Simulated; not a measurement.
# Ga2SSe monolayer in a perpendicular field, part 2 of 2

Wanted: the out-of-plane response of the Ga2SSe monolayer. A positive field points along +c.

Plane-wave DFT, RPBE-D3(BJ), built-in PAW.

So far. Step 11 (Field on, atoms free, field -0.1 V/Å): The dipole is -0.0557 e·Å, -0.0396 e·Å from its value without field, and the gap on the mesh 1.982 eV.

### Step 12. Response, atoms relaxed

This step: plane-wave DFT, RPBE-D3(BJ), built-in PAW; response to a field along the normal, atoms relaxed.

The same analysis on the two relaxed runs holds the ionic part too; their mesh is coarser, so small differences from the held value can come from that.

This step gave:

```
equivalent conductor thickness p/(ε₀AE) : 6.714 Å
```

Table of dipole of the cell by applied field:

| applied field (V/Å) | dipole of the cell (e·Å) |
| --- | --- |
| -0.1000 | -0.0557 |
| 0.1000 | 0.0234 |

Local field over the applied field, running mean. From the potentials at -0.1 and 0.1 V/Å; running mean over 2.5 Å. Local field over applied field against z:

z (Å), local field over applied field and a bar:
```
     4.13      0.999 ##############################
     4.55      0.998 ##############################
     4.98      0.995 ##############################
     5.27      0.991 ##############################
     5.69      0.978 #############################
     6.12      0.949 ############################
     6.55      0.888 ###########################
     6.83      0.815 ########################
     7.26      0.704 #####################
     7.69      0.574 #################
     8.11      0.443 #############
     8.40      0.358 ###########
     8.82      0.202 ######
     9.25      0.099 ###
     9.68      0.044 #
     9.96      0.033 #
    10.39      0.051 #
    10.82      0.053 #
    11.24      0.062 ##
    11.53      0.061 #
    11.96      0.012 
    12.38      0.047 #
    12.81      0.074 ##
    13.09      0.101 ###
    13.52      0.128 ####
    13.95      0.240 #######
    14.38      0.437 #############
    14.66      0.531 ################
    15.09      0.625 ###################
    15.51      0.710 #####################
    15.94      0.838 #########################
    16.23      0.908 ###########################
    16.65      0.961 #############################
    17.08      0.984 ##############################
    17.51      0.994 ##############################
    17.79      0.997 ##############################
    18.22      0.999 ##############################
    18.65      1.000 ##############################
```

Electrons, planar mean, per unit field. Induced electron density against z:

z (Å), induced electron density (e/Å³ per V/Å) and a bar from the least value:
```
     4.13     0.0000 ##############
     4.55     0.0000 ##############
     4.98     0.0000 ##############
     5.27     0.0000 ##############
     5.69     0.0001 ##############
     6.12     0.0003 ##############
     6.55     0.0005 ##############
     6.83     0.0009 ##############
     7.26     0.0020 ###############
     7.69     0.0039 ################
     8.11     0.0055 ################
     8.40     0.0083 ##################
     8.82     0.0211 #######################
     9.25    -0.0223 ###
     9.68    -0.0098 #########
     9.96    -0.0277 #
    10.39     0.0211 #######################
    10.82     0.0071 #################
    11.24     0.0011 ##############
    11.53    -0.0005 #############
    11.96    -0.0036 ############
    12.38    -0.0298 
    12.81     0.0353 ##############################
    13.09     0.0211 #######################
    13.52     0.0017 ###############
    13.95    -0.0008 #############
    14.38    -0.0064 ###########
    14.66    -0.0070 ###########
    15.09    -0.0039 ############
    15.51    -0.0017 #############
    15.94    -0.0007 #############
    16.23    -0.0004 ##############
    16.65    -0.0002 ##############
    17.08    -0.0001 ##############
    17.51     0.0000 ##############
    17.79     0.0000 ##############
    18.22     0.0000 ##############
    18.65     0.0000 ##############
```

The induced dipole is that of a conductor 6.71 Å thick.

### Step 13. Varying the input

This step: plane-wave DFT, RPBE-D3(BJ), built-in PAW.

A run with a changed input: it repeats the earlier run at 0.1 V/Å with basis.ecutwfc to 350 eV.

input.yaml

```yaml
crystal:
  lattice:
    - [3.5088393937, 0.0, 0.0]
    - [-1.7544196969, 3.0387440528, 0.0]
    - [0.0, 0.0, 22.7725932242]
  atoms:
    - { symbol: Se, position: [0.3333333333, 0.6666666667, 0.3952119072] }
    - { symbol: Ga, position: [0.0, 0.0, 0.4511714395] }
    - { symbol: Ga, position: [0.0, 0.0, 0.5559682955] }
    - { symbol: S, position: [0.3333333333, 0.6666666667, 0.6047880928] }
kpoints:
  mp_grid: { grid: [18, 18, 1] }
  band_path:
    path: [[0, 0, 0], [0.5, 0, 0], [0.33333333, 0.33333333, 0], [0, 0, 0]]
    npoints: 16
hamiltonian:
  xc: rpbe
  dispersion: d3bj
scf:
  occupations: { method: fermi_dirac, width: 0.02585 }
  convergence: { dr2_threshold: 1.0e-10 }
efield:
  axis: 3
  dipole_correction: true
  ramp_position: 0.97
  ramp_width: 0.06
  amplitude: 0.1
output:
  write_potential: true
  write_density: true
  volumetric_format: npy
basis:
  ecutwfc: "350 eV"
```

Started as:

```console
dft run input.yaml --threads 4 --pin off --max-ram 6144MiB --backend cpu --events-out ev --progress --plain --runs-dir out
```

Run time: 22 s. Hardware: 4 threads of Arm Neoverse N1, shared host; peak memory 0.56 GiB; 73 s of CPU time.

| quantity | this run | earlier run | difference |
| --- | --- | --- | --- |
| dipole along the normal (e·Å) | 0.02289 | 0.02289 | -2.0e-6 |
| gap along the path (eV) | 2.011 | 2.011 | 3.9e-4 |
| smallest direct gap along the path (eV) | 2.771 | 2.772 | -0.0010 |
| gap on the k-mesh (eV) | 2.011 | 2.011 | 3.9e-4 |

Nothing in the table moves by 0.01 in its unit (for the dipole 0.5 % and 5e-5 e·Å).

The change did no harm here.

### Step 14. Outcome

| Quantity | Value |
| --- | --- |
| gap without field | 1.99 eV |
| ionisation energy, upper face | 5.62 eV |
| electron affinity, upper face | 3.63 eV |
| step between the vacuum levels | 0.274 eV |
| equivalent conductor thickness, atoms held | 6.62 Å |
| equivalent conductor thickness, atoms relaxed | 6.71 Å |

**Reading.** The induced dipole equals that of a perfect conductor 6.62 Å thick, while the outer atoms lie 4.77 Å apart; an out-of-plane ε follows only once a thickness t is chosen, by 1 − 1/ε = 6.62 Å / t. The two faces differ: the vacuum level above lies 0.27 eV higher than the one below. The gap goes from 1.99 eV to 2.05 eV at 0.35 V/Å. Letting the atoms follow the field adds 0.09 Å to the equivalent conductor thickness: the ionic part of the response. Semilocal functionals give gaps that are too small, and excitons are not included. Spin-orbit coupling is left out. RPBE with D3(BJ) overbinds, and the relaxed cell is some per cent too small. With this functional, D3(BJ) tends to leave the relaxed cell short of measured lattice constants, by some per cent.

[Logs are printed without paths, hosts, clocks, repeated set-up lines and the standing remarks that a program may print on its own settings, such as how far it seeks lower states.]

[Hosts, paths, dates, database ids (printed as entryN), source tags and the programs' standing remarks are cut or masked in the printed files.]

[Maps of the electrostatic potential energy from the program leave out the sawtooth potential of an applied field or a dipole correction, so their vacuum need not be flat; planar profiles and work functions include it.]
